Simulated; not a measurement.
# PbI2 (model cell, started as fluorite): a soft mode frozen in

Which phase does PbI2 (model cell, started as fluorite) fall into along its unstable mode, and how much energy does it gain?

Method: DFT PBEsol, scalar-relativistic, plane waves, PAW; PAW set soft_1.

Report form: the programs' logs are mostly left out.

The structure was built from a prototype and need not be the compound's stable phase.

In doubt: the program warns that the response may not be converged on this k-mesh (step 8), which bears on the force constants and all frequencies.

## 1. The structure

It takes space group Fm-3m (No. 225, cubic). Conventional cell: a = 7.790 Å, b = 7.790 Å, c = 7.790 Å, α = 90.00°, β = 90.00°, γ = 90.00°. Pb has 8 I at 3.37 Å nearest. I has 4 Pb at 3.37 Å nearest. Farther neighbours and most contacts between anions are not listed.

## 2. The dispersion

The cell comes from relaxations at this level that are not shown. Stability and thermal properties need the whole zone. Linear response on a 4×4×4 q mesh gives force constants as far as a supercell of that size would, and the tensors from the zone-centre run are typed in so that the long-range dipole term is interpolated apart.

Input file input.yaml:

```yaml
crystal:
  lattice:
    - [0.0, 3.8949373097, 3.8949373097]
    - [3.8949373097, 0.0, 3.8949373097]
    - [3.8949373097, 3.8949373097, 0.0]
  atoms:
    - { symbol: Pb, position: [0.0, 0.0, 0.0] }
    - { symbol: I, position: [0.25, 0.25, 0.25] }
    - { symbol: I, position: [0.75, 0.75, 0.75] }
kpoints:
  mp_grid: { grid: [8, 8, 8] }
hamiltonian:
  xc: pbesol
  pseudopotentials: { kind: paw, paw: { folder: soft_1 }, xc_functional: pbe }
scf:
  occupations: { method: fixed }
output:
  eigenvalues: true
phonons:
  method: dfpt
  qmesh: [4, 4, 4]
  temperatures: { t_max: 1000, t_step: 50 }
  qpath:
    path:
      - [[0.0, 0.0, 0.0], [0.5, 0.0, 0.5], [0.625, 0.25, 0.625]]
      - [[0.375, 0.375, 0.75], [0.0, 0.0, 0.0], [0.5, 0.5, 0.5], [0.5, 0.25, 0.75], [0.5, 0.0, 0.5]]
    npoints: 10
  non_analytic_term:
    high_frequency_dielectric_tensor: [[7.7087, 0.0, 0.0], [0.0, 7.7087, 0.0], [0.0, 0.0, 7.7087]]
    born_effective_charges:
      - { species: Pb, tensor: [[4.1234, 0.0, 0.0], [0.0, 4.1234, 0.0], [0.0, 0.0, 4.1234]] }
      - { species: I, tensor: [[-2.0617, 0.0, 0.0], [0.0, -2.0617, 0.0], [0.0, 0.0, -2.0617]] }
      - { species: I, tensor: [[-2.0617, 0.0, 0.0], [0.0, -2.0617, 0.0], [0.0, 0.0, -2.0617]] }
    source: "zone-centre run at this cell"
```

Run with:

```
$ dft run input.yaml --threads 4 --pin off --max-ram 10240MiB --backend cpu --events-out ev --progress --plain --runs-dir out
```

Wall time 7.9 min (4 threads of Arm Neoverse V1, shared host); peak memory 3.7 GiB.

Numbers from this step:

```
gap on the k-mesh                                       : 1.553 eV
volume per atom                                         : 39.39 Å³
sum-rule residual before enforcement                    : 3.10e-5 eV/Å²
lowest frequency on the path                            : -19.51 cm⁻¹
point group                                             : m-3m
highest frequency on the path or at a solved wavevector : 100.6 cm⁻¹
highest optical mode at the zone centre (no LO-TO term) : 88 cm⁻¹
lowest optical zone-centre mode                         : 43.58 cm⁻¹
lowest mode on the q mesh (acoustic modes at Γ apart)   : -19.51 cm⁻¹
```

Frequencies (cm⁻¹) solved at each irreducible wavevector; negative means imaginary. Frequencies by wavevector, by row:

| q in reciprocal lattice units | star | mode 1 | mode 2 | mode 3 | mode 4 | mode 5 | mode 6 | mode 7 | mode 8 | mode 9 |
| --- | --- | --- | --- | --- | --- | --- | --- | --- | --- | --- |
| 0 0 0 | 1 | 0 | 0 | 0 | 43.6 | 43.6 | 43.6 | 88 | 88 | 88 |
| 0 0 0.25 | 8 | 22.2 | 22.2 | 39.5 | 48.1 | 48.1 | 78 | 83 | 83 | 92.3 |
| 0 0 -0.5 | 4 | 23.8 | 23.8 | 55.5 | 58.3 | 58.3 | 70.8 | 75.5 | 75.5 | 80.5 |
| 0 0.25 0.25 | 6 | 15.1 | 15.1 | 34.5 | 34.5 | 57.2 | 65.4 | 84.5 | 84.5 | 100.5 |
| 0 0.25 -0.5 | 24 | 19.9 | 31.1 | 37.4 | 46.3 | 48.1 | 64.8 | 78 | 81.3 | 95.2 |
| 0 0.25 -0.25 | 12 | 22.4 | 24.3 | 36.9 | 55 | 61.2 | 65.3 | 70.6 | 81.8 | 93.7 |
| 0 -0.5 -0.5 | 3 | -19.5 | 15.2 | 15.2 | 34.7 | 34.7 | 79.3 | 79.8 | 79.8 | 100.2 |
| 0.25 -0.5 -0.25 | 6 | 17.6 | 22.8 | 23.4 | 53.9 | 53.9 | 64.6 | 64.6 | 85.7 | 97.7 |

Interpolated from a 4×4×4 q mesh, with the LO-TO term (at Γ the limit along the path; where Γ stands inside the path, tables give the limit on arrival). The phonon branches at the labelled points (cm⁻¹):

| point | branch 1 | branch 2 | branch 3 | branch 4 | branch 5 | branch 6 | branch 7 | branch 8 | branch 9 |
| --- | --- | --- | --- | --- | --- | --- | --- | --- | --- |
| Γ | 0 | 0 | 0 | 44 | 44 | 88 | 88 | 88 | 100 |
| halfway | 15 | 15 | 34 | 34 | 57 | 65 | 85 | 85 | 100 |
| X | -20 | 15 | 15 | 35 | 35 | 79 | 80 | 80 | 100 |
| halfway | -14 | 16 | 24 | 36 | 40 | 76 | 79 | 80 | 100 |
| U | 14 | 18 | 38 | 40 | 50 | 66 | 76 | 81 | 98 |
| jump to K | 14 | 18 | 38 | 40 | 50 | 66 | 76 | 81 | 98 |
| halfway | 18 | 26 | 35 | 50 | 58 | 71 | 78 | 85 | 93 |
| Γ | 0 | 0 | 0 | 44 | 44 | 88 | 88 | 88 | 100 |
| halfway | 22 | 22 | 40 | 48 | 48 | 78 | 83 | 83 | 92 |
| L | 24 | 24 | 56 | 58 | 58 | 71 | 76 | 76 | 80 |
| halfway | 21 | 36 | 42 | 43 | 60 | 63 | 71 | 83 | 93 |
| W | 18 | 23 | 23 | 54 | 54 | 65 | 65 | 86 | 98 |
| halfway | -6 | 16 | 31 | 32 | 47 | 72 | 76 | 83 | 99 |
| X | -20 | 15 | 15 | 35 | 35 | 79 | 80 | 80 | 100 |

Symmetry leaves 8 wavevectors to solve. The lowest mode among them, the acoustic zeros apart, lies at q = (0, -0.5, -0.5) and is imaginary, 19.5i cm⁻¹, so the energy falls along it.

## 3. The mode frozen in, largest atomic shift 0 Å

The mode followed lies at q = (0, -0.5, -0.5) with frequency 19.5i cm⁻¹, the softest among the wavevectors solved. At small amplitude the distorted cell has space group no. 137 by a symmetry search on the positions. The undistorted cell that holds it gives the zero of energy on the same k mesh.

System of this step: PbI2 (model cell, started as fluorite). It takes space group Fm-3m (No. 225, cubic). The conventional cell has a = 7.790 Å, b = 7.790 Å, c = 7.790 Å, α = 90.00°, β = 90.00°, γ = 90.00°. Pb has 8 I at 3.37 Å nearest. Nearest to I lie 4 Pb at 3.37 Å. Farther neighbours and most contacts between anions are not listed.

Input file input.yaml:

```yaml
crystal:
  lattice:
    - [0.0, -3.8949373097, -3.8949373097]
    - [0.0, 3.8949373097, -3.8949373097]
    - [7.7898746193, 0.0, 0.0]
  atoms:
    - { symbol: Pb, position: [0.5, 0.5, 0.5] }
    - { symbol: Pb, position: [0.0, 1.0, 0.0] }
    - { symbol: I, position: [0.0, 0.5, 0.75] }
    - { symbol: I, position: [0.5, 0.0, 0.25] }
    - { symbol: I, position: [1.0, 0.5, 0.25] }
    - { symbol: I, position: [0.5, 0.0, 0.75] }
kpoints:
  mp_grid: { grid: [4, 4, 4] }
hamiltonian:
  xc: pbesol
  pseudopotentials: { kind: paw, paw: { folder: soft_1 }, xc_functional: pbe }
scf:
  occupations: { method: gaussian, width: 0.02 }
output:
  forces: true
  stress: true
  eigenvalues: true
```

The job ended after 3.9 s (4 threads; peak memory 0.67 GiB).

This step gave:

- pressure: 0.01282 GPa
- gap on the k-mesh: 1.551 eV
- energy from the undistorted cell: 0 meV/atom

At this level the gap is 1.55 eV on the k-mesh of the self-consistent run, which can miss the band edges.

## 4. The mode frozen in, largest atomic shift 0.22 Å

The atoms are moved along the unstable eigenvector, the largest shift by 0.22 Å, with the cell fixed.

input.yaml, the sections that differ from step 3:

```yaml
crystal:
  lattice:
    - [0.0, -3.8949373097, -3.8949373097]
    - [0.0, 3.8949373097, -3.8949373097]
    - [7.7898746193, 0.0, 0.0]
  atoms:
    - { symbol: Pb, position: [0.5, 0.5, 0.5] }
    - { symbol: Pb, position: [0.0, 1.0, 0.0] }
    - { symbol: I, position: [0.0, 0.5, 0.7217582104] }
    - { symbol: I, position: [0.5, 0.0, 0.2782417896] }
    - { symbol: I, position: [1.0, 0.5, 0.2217582104] }
    - { symbol: I, position: [0.5, 0.0, 0.7782417896] }
# kpoints, hamiltonian, scf, output: as in step 3
```

The job ended after 3.6 s (4 threads; peak memory 0.68 GiB; 14 s of CPU time).

Numbers from this step:

```yaml
pressure: 0.2465 GPa
gap_on_the_k_mesh: 1.541 eV
energy_from_the_undistorted_cell: -1.256 meV/atom
```

The energy, extrapolated to zero smearing, is -1.26 meV/atom against the undistorted cell.

The run ends at a pressure of 0.25 GPa, with forces up to 0.0095 eV/Å.

## 5. Energy along the mode, all amplitudes (two of the runs are shown above)

An imaginary frequency means negative curvature, so the energy should fall and then rise again as anharmonic terms take over.

This step gave:

```
depth at the lowest point sampled  : 1.256 meV/atom
largest atomic shift at that point : 0.22 Å
```

The energy from the parent by largest atomic shift:

| largest atomic shift (Å) | energy from the parent (meV/atom) |
| --- | --- |
| 0.000 | 0 |
| 0.040 | -0.115 |
| 0.080 | -0.423 |
| 0.140 | -1.02 |
| 0.220 | -1.26 |
| 0.320 | 1.37 |
| 0.450 | 13.5 |

Displacement at unit largest shift by atom:

| atom | x (Å) | y (Å) | z (Å) | size |
| --- | --- | --- | --- | --- |
| Pb1 | 0.00 | 0.00 | 0.00 | 0.00 |
| Pb2 | 0.00 | 0.00 | 0.00 | 0.00 |
| I3 | -1.00 | 0.00 | 0.00 | 1.00 |
| I4 | 1.00 | 0.00 | 0.00 | 1.00 |
| I5 | -1.00 | 0.00 | 0.00 | 1.00 |
| I6 | 1.00 | 0.00 | 0.00 | 1.00 |

The lowest of the steps tried is at 0.22 Å, 1.26 meV/atom below the parent; the bottom of the well need not coincide with a step.

## 6. Relaxation from the frozen mode

Starting from the lowest point found, all atoms and the cell are let go, so that strain and other modes of the same symmetry can join in.

Edit input.yaml of step 4 so:

```diff
@@ -18,3 +18,3 @@
 scf:
-  occupations: { method: gaussian, width: 0.02 }
+  occupations: { method: fixed }
 output:
@@ -23 +23,6 @@
   eigenvalues: true
+relax:
+  adjacent_minimum: "off"
+  f_tol: 0.002
+  max_steps: 120
+  cell: { stress_tol: 0.03 }
```

Run time: 24 s. Hardware: 4 threads; peak memory 0.7 GiB.

Step by step:

| step | energy less that of the first step (eV) | largest force component (eV/Å) | pressure (GPa) | volume (Å³) |
| --- | --- | --- | --- | --- |
| 1 | 0.0000 | 0.0095 | 0.25 | 236.35 |
| 2 | -0.0026 | 0.0033 | 0.00 | 238.24 |
| 3 | -0.0026 | 0.0037 | 0.00 | 238.26 |
| 4 | -0.0027 | 0.0002 | -0.01 | 238.57 |
| 5* | -0.0030 | 0.0002 | -0.01 | 238.57 |

Relaxation steps marked * repeat the geometry before them on a plane-wave basis chosen anew for their cell, so energy and pressure can jump there.

The run keeps the 16 symmetry operations that it works with, so distortions that break them were not tested.

| conventional cell, symmetrised | before | after | change |
| --- | --- | --- | --- |
| a (Å) | 5.508 | 5.509 | +0.0 % |
| b (Å) | 5.508 | 5.509 | +0.0 % |
| c (Å) | 7.790 | 7.861 | +0.9 % |
| volume (Å³/atom) | 39.39 | 39.76 | +0.9 % |

This step gave:

* pressure: -0.006530 GPa
* gap on the k-mesh: 1.545 eV
* volume per atom: 39.76 Å³

The distorted start has space group P4_2/nmc; the relaxation ends in P4_2/nmc.

## 7. The new phase in its own primitive cell

The relaxed structure is symmetrised, reduced to its primitive cell and relaxed tightly, as its phonons need.

input.yaml, the sections that differ from step 6:

```yaml
crystal:
  lattice:
    - [5.5091146551, 0.0, 0.0]
    - [0.0, 5.5091146551, 0.0]
    - [0.0, 0.0, 7.860647459]
  atoms:
    - { symbol: Pb, position: [0.5, 0.5, 0.5] }
    - { symbol: Pb, position: [0.0, 0.0, 0.0] }
    - { symbol: I, position: [0.0, 0.5, 0.7205891264] }
    - { symbol: I, position: [0.5, 0.0, 0.2794108736] }
    - { symbol: I, position: [0.0, 0.5, 0.2205891264] }
    - { symbol: I, position: [0.5, 0.0, 0.7794108736] }
relax:
  adjacent_minimum: "off"
  f_tol: 0.001
  max_steps: 60
  cell: { stress_tol: 0.01 }
# kpoints, hamiltonian, scf, output: as in step 6
```

The job ended after 14 s (4 threads; peak memory 0.7 GiB; 52 s of CPU time).

Little changed from the start: no atom moved by 0.005 Å and no cell edge by 0.1 %.

Numbers from this step:

```
pressure           : -1.86e-4 GPa
gap on the k-mesh  : 1.544 eV
volume per atom    : 39.75 Å³
direct gap on mesh : 1.936 eV
```

The largest force component left is 0.13 meV/Å and the pressure is 0.000 GPa, within the tolerances set. The cell now holds 39.75 Å³/atom.

## 8. Modes of the new phase, k-mesh 4×4×4

A relaxed structure may still be a saddle point, so its zone-centre modes are computed. The response to a homogeneous field gives the Born charges and the dielectric tensor, and its change with displacement the Raman tensors.

input.yaml, the sections that differ from step 7:

```yaml
crystal:
  lattice:
    - [5.5082436909, 0.0, 0.0]
    - [0.0, 5.5082436909, 0.0]
    - [0.0, 0.0, 7.8614670192]
  atoms:
    - { symbol: Pb, position: [0.5, 0.5, 0.5] }
    - { symbol: Pb, position: [0.0, 0.0, 0.0] }
    - { symbol: I, position: [0.0, 0.5, 0.7205997687] }
    - { symbol: I, position: [0.5, 0.0, 0.2794002313] }
    - { symbol: I, position: [0.0, 0.5, 0.2205997687] }
    - { symbol: I, position: [0.5, 0.0, 0.7794002313] }
output:
  eigenvalues: true
phonons:
  method: dfpt
  dielectric: true
  rigid_motions: translations
  raman: true
# kpoints, hamiltonian, scf: as in step 7
# relax: removed
```

Wall time 14 min (4 threads); peak memory 2.4 GiB; 54 min of CPU time.

Numbers from this step:

```yaml
sum_rule_residual_before_enforcement: 1.48e-4 eV/Å²
miss_of_the_charge_sum_rule: 0.01773 e
estimated_error_of_the_dielectric_tensor: 0.03929
estimated_error_of_the_born_charges: 0.04090 e
point_group: 4/mmm
highest_optical_mode_at_the_zone_centre_no_lo_to_term: 97.41 cm⁻¹
lowest_optical_zone_centre_mode: -6.27 cm⁻¹
mean_high_frequency_dielectric_constant: 7.560
largest_born_charge_third_of_the_trace: 3.975 e
top_of_the_zone_centre_spectrum_with_the_field: 107.5 cm⁻¹
```

Without the LO-TO term. Patterns of degenerate modes are one choice out of their space. The modes at Γ (shares of kinetic energy by element, %) (negative means imaginary):

| mode | frequency (cm⁻¹) | symmetry | Pb % | I % |
| --- | --- | --- | --- | --- |
| 1 | -6.3 | Eu | 18 | 82 |
| 2 | -6.3 | Eu | 18 | 82 |
| 3 | 0.0 | acoustic | 45 | 55 |
| 4 | 0.0 | acoustic | 45 | 55 |
| 5 | 0.0 | acoustic | 45 | 55 |
| 6 | 16.2 | Eg | 95 | 5 |
| 7 | 16.2 | Eg | 95 | 5 |
| 8 | 31.1 | A1g | 0 | 100 |
| 9 | 51.0 | A2u | 55 | 45 |
| 10 | 62.4 | Eu | 37 | 63 |
| 11 | 62.4 | Eu | 37 | 63 |
| 12 | 65.1 | B1g | 67 | 33 |
| 13 | 66.4 | Eg | 0 | 100 |
| 14 | 66.4 | Eg | 0 | 100 |
| 15 | 96.0 | B2u | 0 | 100 |
| 16 | 96.0 | B1g | 33 | 67 |
| 17 | 97.4 | Eg | 5 | 95 |
| 18 | 97.4 | Eg | 5 | 95 |

Displacements in mode 7 (16.2 cm⁻¹), the largest set to 1:
```
Pb1  1.00  0.23  0.00
Pb2 -1.00 -0.23  0.00
I3   0.26  0.03  0.00
I4   0.14  0.06  0.00
I5  -0.14 -0.06  0.00
I6  -0.26 -0.03  0.00
```

Displacements in mode 17 (97.4 cm⁻¹), the largest set to 1:
```
Pb1 -0.18  0.00  0.00
Pb2  0.18  0.00  0.00
I3   1.00  0.00  0.00
I4   0.17  0.00  0.00
I5  -0.17  0.00  0.00
I6  -1.00  0.00  0.00
```

Optical modes at the zone centre, without and with the macroscopic field of the longitudinal modes; each column is sorted by frequency, so a row need not hold one and the same mode. Modes with and without the field, by row:

| rank among optical modes | no field (cm⁻¹) | q along (1, 0, 0) (cm⁻¹) | q along (0, 0, 1) (cm⁻¹) |
| --- | --- | --- | --- |
| 1 | -6.3 | -6.3 | -6.3 |
| 2 | -6.3 | 16.2 | -6.3 |
| 3 | 16.2 | 16.2 | 16.2 |
| 4 | 16.2 | 20 | 16.2 |
| 5 | 31.1 | 31.1 | 31.1 |
| 6 | 51 | 51 | 62.4 |
| 7 | 62.4 | 62.4 | 62.4 |
| 8 | 62.4 | 65.1 | 65.1 |
| 9 | 65.1 | 66.4 | 66.4 |
| 10 | 66.4 | 66.4 | 66.4 |
| 11 | 66.4 | 96 | 96 |
| 12 | 96 | 96 | 96 |
| 13 | 96 | 97.4 | 97.4 |
| 14 | 97.4 | 97.4 | 97.4 |
| 15 | 97.4 | 107.5 | 98.3 |

Born charge (rows field, columns displacement) (e), principal values of the symmetric part by kind of site:

| atom | atoms with these values | low | middle | high | mean |
| --- | --- | --- | --- | --- | --- |
| Pb1 | 2 | 3.78 | 4.07 | 4.07 | 3.98 |
| I3 | 4 | -2.62 | -1.89 | -1.45 | -1.99 |

In full for Pb1:

```
4.07 0.00 0.00
0.00 4.07 0.00
0.00 0.00 3.78
```

High-frequency dielectric tensor:

```
7.68 0.00 0.00
0.00 7.68 0.00
0.00 0.00 7.33
```

Transverse modes; imaginary modes are left out. Lines of the infrared spectrum (strongest = 100):

| position (cm⁻¹) | lines merged | relative intensity |
| --- | --- | --- |
| 16 | 1 | 0.0 |
| 31 | 1 | 0.0 |
| 51 | 1 | 49 |
| 62 | 1 | 100 |
| 65 | 1 | 0.0 |
| 66 | 1 | 0.0 |
| 96 | 2 | 0.0 |
| 97 | 1 | 0.0 |

Activity x (w_L - w)^4 (n + 1)/w, 532 nm, 300 K; imaginary modes are left out; the tensors are static ones, while 532 nm light lies above the computed direct gap, where resonance would change the heights; modes without the macroscopic field alone. Raman lines, with heights relative to the strongest:

| position (cm⁻¹) | lines merged | relative intensity |
| --- | --- | --- |
| 16 | 1 | 100 |
| 31 | 1 | 61 |
| 51 | 1 | 0.0 |
| 62 | 1 | 0.0 |
| 65 | 1 | 31 |
| 66 | 1 | 56 |
| 96 | 2 | 7.0 |
| 97 | 1 | 16 |

Before it was imposed, the acoustic sum rule was missed by 1.5e-4 eV/Å² and the charge sum rule by 0.018 e. Small misses are needed for a sound result but don't prove that mesh and cutoff are converged. The lowest optical mode is slightly imaginary, 6.3i cm⁻¹, too near zero to call.

The log warns of the k mesh: “the force constants stand on the 4×4×4 k-mesh, whose period is 10.15 times the interband length at k = (-0.5000, -0.5000, 0.0000), direct gap 1.939 eV, under 14: take them and everything formed from them as unconverged”.

## 9. The phases reached

The phases reached along the modes that were followed are set side by side.

Energies are those of the first relaxation, on the mesh of the frozen mode; space group, volume and gap are those of the last relaxation. Phases, by row:

| mode frozen in | space group | energy from parent (meV/atom) | volume (Å³/atom) | gap on mesh (eV) | lowest zone-centre optical mode (cm⁻¹) | largest shift (Å) |
| --- | --- | --- | --- | --- | --- | --- |
| parent | Fm-3m | 0 | 39.39 | 1.553 | – | – |
| q = (0, -0.5, -0.5), 20i cm⁻¹ | P4_2/nmc | -1.75 | 39.75 | 1.544 | -6.3 | 0.231 |

## 10. What came out

| Item | Value |
| --- | --- |
| unstable mode of the parent | q = (0, -0.5, -0.5), 20i cm⁻¹ |
| depth at the lowest point sampled | 1.26 meV/atom |
| largest atomic shift at that point | 0.22 Å |
| space group reached (within 0.01 Å) | P4_2/nmc |
| energy gained over the parent (first relaxation, on the mesh of the frozen mode) | 1.75 meV/atom |
| volume per atom, phase reached | 39.8 Å³ |
| gap on the k-mesh, phase reached | 1.54 eV |
| lowest optical zone-centre mode, phase reached | -6.3 cm⁻¹ |
| highest optical mode at the zone centre (no LO-TO term), phase reached | 97.4 cm⁻¹ |

**Reading.** Along this mode the structure falls into P4_2/nmc, 1.75 meV/atom below the parent. At the parent's cell the well is 1.256 meV/atom deep on the steps tried, with its lowest point at a shift of 0.22 Å. Relaxing atoms and cell changes the gain by +0.49 meV/atom against the lowest step (energies at zero smearing). The lowest mode at the zone centre of the new cell, 6.3i cm⁻¹, is too near zero to call. Each path keeps the symmetry of its pattern, so a lower phase may lie along a pattern not tried. With the field response the log warns that the k mesh is coarse for the force constants too, so the frequencies may not be converged. The program warns that the interpolation holds no quadrupole term, so branches close to Γ can be off in this crystal. An optical mode within 15 cm⁻¹ of zero is at the mercy of small errors in the force constants, and even its sign is uncertain. Spin-orbit coupling is left out, which can matter for the heavy elements here. The PAW files were made for PBE and serve the other functionals too. The starting cell was built on a prototype and not taken from a measurement, so the phase need not exist.

[Logs are printed without paths, hosts, clocks, repeated set-up lines and the standing remarks that a program may print on its own settings, such as how far it seeks lower states.]

[Hosts, paths, dates, database ids (printed as entryN), source tags and the programs' standing remarks are cut or masked in the printed files.]
